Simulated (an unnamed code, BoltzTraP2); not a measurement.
# Strain and the band edges of MgPbO2 (invented, alpha-NaFeO2 type)

Wanted: volume and shear deformation potentials of MgPbO2 (invented, alpha-NaFeO2 type), with elastic constants from the same runs. The cell was relaxed beforehand at this level; its volume lies 1.0 % over that of the starting entry.

Calculated with the unnamed code; DFT PBEsol, scalar-relativistic, plane waves, PAW.

## 1. The structure

Symmetry: R-3m, No. 166, trigonal system. The conventional cell has a = 3.277 Å, b = 3.277 Å, c = 17.031 Å, α = 90.00°, β = 90.00°, γ = 120.00°. Nearest to Mg lie 6 O at 2.19 Å. Nearest to Pb lie 6 O at 2.56 Å. Nearest to O lie 3 Mg at 2.19 Å and 3 Pb at 2.56 Å. Farther neighbours and most contacts between anions are not listed.

## 2. Tighter thresholds

The runs that follow take small differences, which need a base closer to rest than an ordinary relaxation gives.

File input.yaml:

```yaml
crystal:
  lattice:
    - [1.6385577349, 0.9460219233, 5.6769535292]
    - [-1.6385577349, 0.9460219233, 5.6769535292]
    - [0.0, -1.8920433247, 5.6769536162]
  atoms:
    - { symbol: Mg, position: [1.0, 0.0, 0.0] }
    - { symbol: Pb, position: [0.5, 0.5, 0.5] }
    - { symbol: O, position: [0.2682381955, 0.2682381955, 0.2682381955] }
    - { symbol: O, position: [0.7317618045, 0.7317618045, 0.7317618045] }
kpoints:
  mp_grid: { grid: [9, 9, 9] }
hamiltonian:
  xc: pbesol
scf:
  occupations: { method: fixed }
output:
  forces: true
  stress: true
  eigenvalues: true
  write_density: true
  write_potential: true
  elf: true
  volumetric_format: npy
relax:
  adjacent_minimum: "off"
  f_tol: 0.001
  max_steps: 60
  cell: { stress_tol: 0.01 }
```

The run is started by

```bash
$ dft run input.yaml --threads 2 --pin off --max-ram 5120MiB --backend cpu --events-out ev --progress --plain --runs-dir out
```

Numbers of over 12 decimals in the logs are rounded to 6 here.

The program printed:

```text
[...]
cell:  # Å, volume = 52.7821 Å³
    - [1.638285, 0.945864, 5.676980]
    - [-1.638285, 0.945864, 5.676980]
    - [0, -1.891728, 5.676980]
  atoms:
    - { symbol: Mg, position: [1.0, 5.551115123125783e-17, 0.0] }
    - { symbol: Pb, position: [0.500000, 0.500000, 0.500000] }
    - { symbol: O, position: [0.268249, 0.268249, 0.268249] }
    - { symbol: O, position: [0.731751, 0.731751, 0.731751] }
[key lines of the parts left out:]
SCF converged after 6 iterations
Free energy (F): -14790.279662 eV
Fermi energy:    10.309226 eV
P = ⅓ Tr σ = 0.0031 GPa (0.031 kbar)
```

Run time: 17 s. Hardware: 2 threads of Arm Neoverse V1, shared host; peak memory 0.4 GiB; 33 s of CPU time.

Little changed from the start: no atom moved by 0.005 Å and no cell edge by 0.1 %.

Numbers from this step:

| Item | Value |
| --- | --- |
| free energy | -14790.2797 eV |
| pressure | 0.003114 GPa |
| energy per atom | -3697.5699 eV |
| volume per atom | 13.20 Å³ |
| VBM k | 0.4444, 0.4444, 0.4444 |
| CBM k | 0, 0.4444, 0.4444 |
| gap on the ground-state mesh | 0.6059 eV |
| direct gap on the ground-state mesh | 1.517 eV |

## 3. Curvature at the band edges

The curvature is taken from levels at small steps around each extremum, in 13 directions and at two step lengths.

File input.yaml:

```yaml
crystal:
  lattice:
    - [1.6382847212, 0.9458642988, 5.6769799436]
    - [-1.6382847212, 0.9458642988, 5.6769799436]
    - [0.0, -1.8917280756, 5.6769800306]
  atoms:
    - { symbol: Mg, position: [1.0, 0.0, 0.0] }
    - { symbol: Pb, position: [0.5, 0.5, 0.5] }
    - { symbol: O, position: [0.2682486343, 0.2682486343, 0.2682486343] }
    - { symbol: O, position: [0.7317513657, 0.7317513657, 0.7317513657] }
kpoints:
  mp_grid: { grid: [9, 9, 9] }
hamiltonian:
  xc: pbesol
scf:
  occupations: { method: gaussian, width: 0.01 }
  n_extra_bands: 10
output:
  eigenvalues: true
  eigenstates:
    kpoints:
      - [0.0, -0.5, -0.5]
      - [0.002085929, -0.502085929, -0.5]
      - [0.001204312, -0.498795688, -0.502408623]
      - [0.007228155, -0.492771845, -0.492771845]
      - [0.002326552, -0.500623397, -0.501703154]
      - [0.000623397, -0.502326552, -0.498296846]
      - [0.006586052, -0.496363897, -0.494888922]
      - [-0.003636103, -0.506586052, -0.505111078]
      [... 204 more points cut here ...]
checkpoint:
  read: start.run
  write: ck
  compress: false
  write_wavefunctions: false
  write_every: 100000
```

The program printed:

```text
Warning: checkpoint.read: basis.xc_grid differs: saved 2, current 1 (points along each axis for each point of the dense box; where the key is left out runs that use forces, runs that use the stress, dielectric runs by a finite field, finite-displacement phonons, runs of phonons.displacement_patterns under a GGA or a meta-GGA, phonons by method: dfpt, dielectric runs by the response, runs on support functions, runs on [...]
[...]
--- Band table (eV; the first three rows and the last of 85) ---
  k-point 0: bands = [... 14 lower, 8.3952, 8.3952, 8.6598, 8.6598, 13.1467, 16.6670, 19.0609, 19.0609, ... 6 higher]
  k-point 1: bands = [... 14 lower, 8.3201, 8.4916, 8.5996, 9.1607, 13.4995, 16.6057, 17.6889, 18.7540, ... 6 higher]
  k-point 2: bands = [... 14 lower, 8.1529, 8.4088, 8.4269, 9.6545, 14.2509, 14.6966, 17.5905, 18.0069, ... 6 higher]
  k-point 84: bands = [... 14 lower, 8.1437, 8.2808, 8.7823, 10.2788, 12.4987, 17.4715, 17.9510, 18.9134, ... 6 higher]
[key lines of the parts left out:]
SCF converged after 6 iterations
Free energy (F): -14790.279666 eV
Fermi energy:    10.612080 eV
```

It took 7.7 s on 2 threads; peak memory 0.39 GiB; 15 s of CPU time.

This step gave:

| Quantity | Value |
| --- | --- |
| gap | 0.401 eV |
| least direct gap at the extrema | 1.348 eV |

Principal masses from central differences at 0.008 and 0.03 1/Å; none where several bands meet, where no mass tensor could be fitted or where the gap at the point is too small for a parabola. Band extrema:

| band | point | k1 | k2 | k3 | valleys in the zone | degeneracy | E - E_VBM (eV) | direct gap there (eV) | m1 (m_e) | m2 (m_e) | m3 (m_e) | DOS mass of one valley (m_e) | conductivity mass (m_e) | non-parabolicity (1/eV) |
| --- | --- | --- | --- | --- | --- | --- | --- | --- | --- | --- | --- | --- | --- | --- |
| conduction | F | 0 | -0.5 | -0.5 | 3 | 1 | 0.401 | 2.186 | 0.257 | 0.441 | 0.625 | 0.414 | 0.387 | - |
| conduction | T | -0.5 | -0.5 | -0.5 | 1 | 1 | 1.348 | 1.348 | 0.171 | 0.246 | 0.246 | 0.218 | 0.215 | - |
| valence | T | -0.5 | -0.5 | -0.5 | 1 | 1 | 0 | 1.348 | 0.135 | 1.8 | 1.8 | 0.759 | 0.351 | - |
| valence | Γ-S_0 0.65 | 0 | 0.2237 | -0.2237 | 6 | 1 | -0.4011 | 2.363 | 0.51 | 1.14 | 2.37 | 1.11 | 0.92 | - |

The refined gap is 0.401 eV, 205 meV under the value on the ground-state mesh, which misses an extremum. Spin–orbit coupling is left out, and with these heavy atoms it can move the edges and change the masses.

## 4. Strained cell: uniform, +0.5 %

Uniform scaling of the cell gives the volume potentials and the stiffness against it.

The cell differs from the one that the last finished run ended in (a 5.984 → 6.014 Å, b 5.984 → 6.014 Å, c 5.984 → 6.014 Å).

File input.yaml:

```yaml
crystal:
  lattice:
    - [1.6464761448, 0.9505936203, 5.7053648433]
    - [-1.6464761448, 0.9505936203, 5.7053648433]
    - [0.0, -1.901186716, 5.7053649307]
  atoms:
    - { symbol: Mg, position: [1.0, 0.0, 0.0] }
    - { symbol: Pb, position: [0.5, 0.5, 0.5] }
    - { symbol: O, position: [0.2682486343, 0.2682486343, 0.2682486343] }
    - { symbol: O, position: [0.7317513657, 0.7317513657, 0.7317513657] }
kpoints:
  mp_grid: { grid: [9, 9, 9] }
hamiltonian:
  xc: pbesol
scf:
  occupations: { method: gaussian, width: 0.01 }
  n_extra_bands: 7
output:
  forces: true
  stress: true
  eigenvalues: true
  eigenstates:
    kpoints: [[0.0, 0.5, 0.5], [0.5, 0.0, 0.5], [0.5, 0.5, 0.0], [0.5, 0.5, 0.5]]
  write_potential: true
  volumetric_format: npy
relax:
  adjacent_minimum: "off"
  f_tol: 0.002
  max_steps: 30
```

The program printed:

```text
[...]
--- Relaxed structure (3 steps of the walk, 3 accepted, 0 SCFs on fresh bases) ---
  F+E_penalty+E_count = -14790.27534595 eV   max|allowed force component| = 2.918e-6 eV/Å
  atoms:
    - { symbol: Mg, position: [1.0, 0.0, 0.0] }
    - { symbol: Pb, position: [0.5, 0.5, 0.500000] }
    - { symbol: O, position: [0.268062, 0.268062, 0.268062] }
    - { symbol: O, position: [0.731938, 0.731938, 0.731938] }
[key lines of the parts left out:]
SCF converged after 6 iterations
Free energy (F): -14790.275346 eV
Fermi energy:    10.382967 eV
P = ⅓ Tr σ = -1.7192 GPa (-17.192 kbar)
```

Run time: 9.3 s. Hardware: 2 threads; peak memory 0.4 GiB.

Hardly anything moved in the relaxation; the energy changed by under 0.2 meV an atom.

From the run's Fermi level; bands 1 to 18 are filled. Levels at the listed points:

| k1 | k2 | k3 | band 16 (eV) | band 17 (eV) | band 18 (eV) | band 19 (eV) | band 20 (eV) | band 21 (eV) |
| --- | --- | --- | --- | --- | --- | --- | --- | --- |
| 0 | 0.5 | 0.5 | -2.533 | -2.022 | -1.977 | 0.2053 | 5.484 | 5.86 |
| 0.5 | 0 | 0.5 | -2.533 | -2.022 | -1.977 | 0.2053 | 5.484 | 5.86 |
| 0.5 | 0.5 | 0 | -2.533 | -2.022 | -1.977 | 0.2053 | 5.484 | 5.86 |
| 0.5 | 0.5 | 0.5 | -1.752 | -1.752 | -0.2277 | 1.09 | 6.958 | 8.541 |

The pressure is -1.72 GPa.

## 5. Strained cell: uniform, -0.5 %

The opposite sign, so that central differences cancel the even orders.

The cell differs from the one that the last finished run ended in (a 6.014 → 5.954 Å, b 6.014 → 5.954 Å, c 6.014 → 5.954 Å).

Changes to input.yaml since step 4:

```diff
@@ -2,5 +2,5 @@
   lattice:
-    - [1.6464761448, 0.9505936203, 5.7053648433]
-    - [-1.6464761448, 0.9505936203, 5.7053648433]
-    - [0.0, -1.901186716, 5.7053649307]
+    - [1.6300932976, 0.9411349773, 5.6485950439]
+    - [-1.6300932976, 0.9411349773, 5.6485950439]
+    - [0.0, -1.8822694352, 5.6485951304]
   atoms:
```

The program printed:

```text
[...]
Crystal: 4 atoms, lattice volume = 51.994 Å³
Basis set: ecut = 420 eV, 1039 PW (Γ), FFT grids on a1−a2, a2, −a2+a3, exchange–correlation on 48×80×48 points (8 copies of the dense FFT grid, shifted against one another)
Bands: 25, of which v1, the nominal top of the filled ones, is band 18 counted from 1 (17 counted from 0)
Symmetry: 12 space group operations
[...]
--- Relaxed structure (3 steps of the walk, 3 accepted, 0 SCFs on fresh bases) ---
  F+E_penalty+E_count = -14790.27508957 eV   max|allowed force component| = 1.388e-3 eV/Å
  atoms:
    - { symbol: Mg, position: [1.000000, 0.0, -5.551115123125783e-17] }
    - { symbol: Pb, position: [0.500000, 0.500000, 0.500000] }
    - { symbol: O, position: [0.268444, 0.268444, 0.268444] }
    - { symbol: O, position: [0.731556, 0.731556, 0.731556] }
[key lines of the parts left out:]
SCF converged after 6 iterations
Free energy (F): -14790.275090 eV
Fermi energy:    10.845317 eV
P = ⅓ Tr σ = 1.8479 GPa (18.479 kbar)
```

It took 8.6 s on 2 threads; peak memory 0.39 GiB; 17 s of CPU time.

No atom moved by 0.005 Å in the relaxation.

From the run's Fermi level; bands 1 to 18 are filled. Levels at the listed points:

| k1 | k2 | k3 | band 16 (eV) | band 17 (eV) | band 18 (eV) | band 19 (eV) | band 20 (eV) | band 21 (eV) |
| --- | --- | --- | --- | --- | --- | --- | --- | --- |
| 0 | 0.5 | 0.5 | -2.543 | -2.09 | -2.019 | 0.1694 | 5.616 | 5.982 |
| 0.5 | 0 | 0.5 | -2.543 | -2.09 | -2.019 | 0.1694 | 5.616 | 5.982 |
| 0.5 | 0.5 | 0 | -2.543 | -2.09 | -2.019 | 0.1694 | 5.616 | 5.982 |
| 0.5 | 0.5 | 0.5 | -1.806 | -1.806 | -0.1989 | 1.182 | 7.059 | 8.775 |

The pressure is 1.85 GPa.

## 6. Strained cell: along x, +0.5 %

A stretch along x gives the potentials and stresses for that axis.

Changes to input.yaml since step 5:

```diff
@@ -2,5 +2,5 @@
   lattice:
-    - [1.6300932976, 0.9411349773, 5.6485950439]
-    - [-1.6300932976, 0.9411349773, 5.6485950439]
-    - [0.0, -1.8822694352, 5.6485951304]
+    - [1.6464761448, 0.9458642988, 5.6769799436]
+    - [-1.6464761448, 0.9458642988, 5.6769799436]
+    - [0.0, -1.8917280756, 5.6769800306]
   atoms:
```

The program printed:

```text
[...]
Crystal: 4 atoms, lattice volume = 53.046 Å³
Basis set: ecut = 420 eV, 1051 PW (Γ), FFT grids on a1−a2, a2, −a2+a3, exchange–correlation on 48×90×48 points (8 copies of the dense FFT grid, shifted against one another)
Bands: 25, of which v1, the nominal top of the filled ones, is band 18 counted from 1 (17 counted from 0)
Symmetry: 4 space group operations
[...]
--- Relaxed structure (4 steps of the walk, 4 accepted, 0 SCFs on fresh bases) ---
  F+E_penalty+E_count = -14790.27893589 eV   max|allowed force component| = 3.684e-5 eV/Å
  atoms:
    - { symbol: Mg, position: [1.000000, -1.1102230246251565e-16, 0.0] }
    - { symbol: Pb, position: [0.500000, 0.500000, 0.500000] }
    - { symbol: O, position: [0.267606, 0.267606, 0.269377] }
    - { symbol: O, position: [0.732394, 0.732394, 0.730623] }
[key lines of the parts left out:]
SCF converged after 6 iterations
Free energy (F): -14790.278936 eV
Fermi energy:    10.541620 eV
P = ⅓ Tr σ = -0.5455 GPa (-5.455 kbar)
```

It took 27 s on 2 threads; peak memory 0.49 GiB.

No atom moved by 0.005 Å in the relaxation.

From the run's Fermi level; bands 1 to 18 are filled. Levels at the listed points:

| k1 | k2 | k3 | band 16 (eV) | band 17 (eV) | band 18 (eV) | band 19 (eV) | band 20 (eV) | band 21 (eV) |
| --- | --- | --- | --- | --- | --- | --- | --- | --- |
| 0 | 0.5 | 0.5 | -2.531 | -2.048 | -1.996 | 0.2091 | 5.523 | 5.928 |
| 0.5 | 0 | 0.5 | -2.531 | -2.048 | -1.996 | 0.2091 | 5.523 | 5.928 |
| 0.5 | 0.5 | 0 | -2.543 | -2.063 | -1.987 | 0.192 | 5.508 | 5.83 |
| 0.5 | 0.5 | 0.5 | -1.784 | -1.778 | -0.2173 | 1.106 | 6.988 | 8.556 |

## 7. Strained cell: along x, -0.5 %

The same strain reversed: the difference of the two runs gives the linear term.

Changes to input.yaml since step 6:

```diff
@@ -2,4 +2,4 @@
   lattice:
-    - [1.6464761448, 0.9458642988, 5.6769799436]
-    - [-1.6464761448, 0.9458642988, 5.6769799436]
+    - [1.6300932976, 0.9458642988, 5.6769799436]
+    - [-1.6300932976, 0.9458642988, 5.6769799436]
     - [0.0, -1.8917280756, 5.6769800306]
```

The program printed:

```text
[...]
Crystal: 4 atoms, lattice volume = 52.518 Å³
Basis set: ecut = 420 eV, 1047 PW (Γ), FFT grids on a1−a2, a2, −a2+a3, exchange–correlation on 48×80×48 points (8 copies of the dense FFT grid, shifted against one another)
Bands: 25, of which v1, the nominal top of the filled ones, is band 18 counted from 1 (17 counted from 0)
Symmetry: 4 space group operations
[...]
--- Relaxed structure (4 steps of the walk, 4 accepted, 0 SCFs on fresh bases) ---
  F+E_penalty+E_count = -14790.27885659 eV   max|allowed force component| = 5.626e-5 eV/Å
  atoms:
    - { symbol: Mg, position: [1.0, -5.551115123125783e-17, 0.0] }
    - { symbol: Pb, position: [0.5, 0.5, 0.500000] }
    - { symbol: O, position: [0.268874, 0.268874, 0.267154] }
    - { symbol: O, position: [0.731126, 0.731126, 0.732846] }
[key lines of the parts left out:]
SCF converged after 6 iterations
Free energy (F): -14790.278857 eV
Fermi energy:    10.675756 eV
P = ⅓ Tr σ = 0.5693 GPa (5.693 kbar)
```

Elapsed: 27 s, on 2 threads; peak memory 0.49 GiB.

Hardly anything moved in the relaxation; the energy changed by under 0.2 meV an atom.

From the run's Fermi level; bands 1 to 18 are filled. Levels at the listed points:

| k1 | k2 | k3 | band 16 (eV) | band 17 (eV) | band 18 (eV) | band 19 (eV) | band 20 (eV) | band 21 (eV) |
| --- | --- | --- | --- | --- | --- | --- | --- | --- |
| 0 | 0.5 | 0.5 | -2.538 | -2.057 | -1.993 | 0.1734 | 5.583 | 5.921 |
| 0.5 | 0 | 0.5 | -2.538 | -2.057 | -1.993 | 0.1734 | 5.583 | 5.921 |
| 0.5 | 0.5 | 0 | -2.526 | -2.042 | -2.003 | 0.1904 | 5.598 | 6.021 |
| 0.5 | 0.5 | 0.5 | -1.772 | -1.766 | -0.2026 | 1.171 | 7.035 | 8.697 |

## 8. Strained cell: along z, +0.5 %

A stretch along z gives the potentials and stresses for that axis.

Changes to input.yaml since step 7:

```diff
@@ -2,5 +2,5 @@
   lattice:
-    - [1.6300932976, 0.9458642988, 5.6769799436]
-    - [-1.6300932976, 0.9458642988, 5.6769799436]
-    - [0.0, -1.8917280756, 5.6769800306]
+    - [1.6382847212, 0.9458642988, 5.7053648433]
+    - [-1.6382847212, 0.9458642988, 5.7053648433]
+    - [0.0, -1.8917280756, 5.7053649307]
   atoms:
```

The program printed:

```text
[...]
Crystal: 4 atoms, lattice volume = 53.046 Å³
Basis set: ecut = 420 eV, 1051 PW (Γ), FFT grids on a1−a2, a2, −a2+a3, exchange–correlation on 48×90×48 points (8 copies of the dense FFT grid, shifted against one another)
Bands: 25, of which v1, the nominal top of the filled ones, is band 18 counted from 1 (17 counted from 0)
Symmetry: 12 space group operations
[...]
--- Relaxed structure (2 steps of the walk, 2 accepted, 0 SCFs on fresh bases) ---
  F+E_penalty+E_count = -14790.27864328 eV   max|allowed force component| = 7.160e-4 eV/Å
  atoms:
    - { symbol: Mg, position: [1.0, 0.0, 5.551115123125783e-17] }
    - { symbol: Pb, position: [0.5, 0.5, 0.5] }
    - { symbol: O, position: [0.268164, 0.268164, 0.268164] }
    - { symbol: O, position: [0.731836, 0.731836, 0.731836] }
[key lines of the parts left out:]
SCF converged after 6 iterations
Free energy (F): -14790.278643 eV
Fermi energy:    10.512970 eV
P = ⅓ Tr σ = -0.6560 GPa (-6.560 kbar)
```

It took 6.6 s on 2 threads; peak memory 0.4 GiB; 13 s of CPU time.

[end of part 1 of 2]

[Launcher and loader lines and one remark on files are left out of these logs.]

[Logs are printed without paths, hosts, clocks, repeated set-up lines and the standing remarks that a program may print on its own settings, such as how far it seeks lower states.]

[Hosts, paths, dates, database ids (printed as entryN), source tags and the programs' standing remarks are cut or masked in the printed files.]
